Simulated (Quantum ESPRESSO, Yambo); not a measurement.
An input for Quantum ESPRESSO 7.5 (CdCl2 (1T monolayer)):

```
&control
  calculation = 'nscf'
  prefix = 'x'
  outdir = 'o'
  pseudo_dir = 'pseudo'
/
&system
  ibrav = 0
  nat = 3
  ntyp = 2
  ecutwfc = 94.0
  nbnd = 535
  force_symmorphic = .true.
/
&electrons
  conv_thr = 1e-9
  electron_maxstep = 80
  diago_full_acc = .true.
  diago_thr_init = 5e-6
/
ATOMIC_SPECIES
  Cd 112.41 Cd.upf
  Cl 35.45 Cl.upf
CELL_PARAMETERS angstrom
  3.9045646920 -0.0000000000 0.0000000000
  -1.9522823460 3.3814522140 0.0000000000
  0.0000000000 0.0000000000 15.0000000000
ATOMIC_POSITIONS crystal
  Cd 0.0000000000 0.0000000000 0.5000000000
  Cl 0.3333333333 0.6666666667 0.5957725174
  Cl 0.6666666667 0.3333333333 0.4042274826
K_POINTS automatic
  6 6 1 0 0 0
```

```sh
OMP_NUM_THREADS=1 mpirun -n 4 pw.x -nk 4 -in pw.in > pw.out
```

**Question.** How long will it take on 4 MPI ranks of Arm Neoverse V2, shared host, and how much memory?

It took 6.2 min; on shared hardware allow 3.1 min to 12 min. Peak host memory was 3.9 GiB.

[Paths, hosts, dates, memory and timing lines, banners, echoed tables and standing remarks are left out of the program output.]

[Logs are printed without paths, hosts, clocks, repeated set-up lines and the standing remarks that a program may print on its own settings, such as how far it seeks lower states.]

[Runs of the session that timed out or met a known fault of the program may be left out.]

[Hosts, paths, dates, database ids (printed as entryN), source tags and the programs' standing remarks are cut or masked in the printed files.]
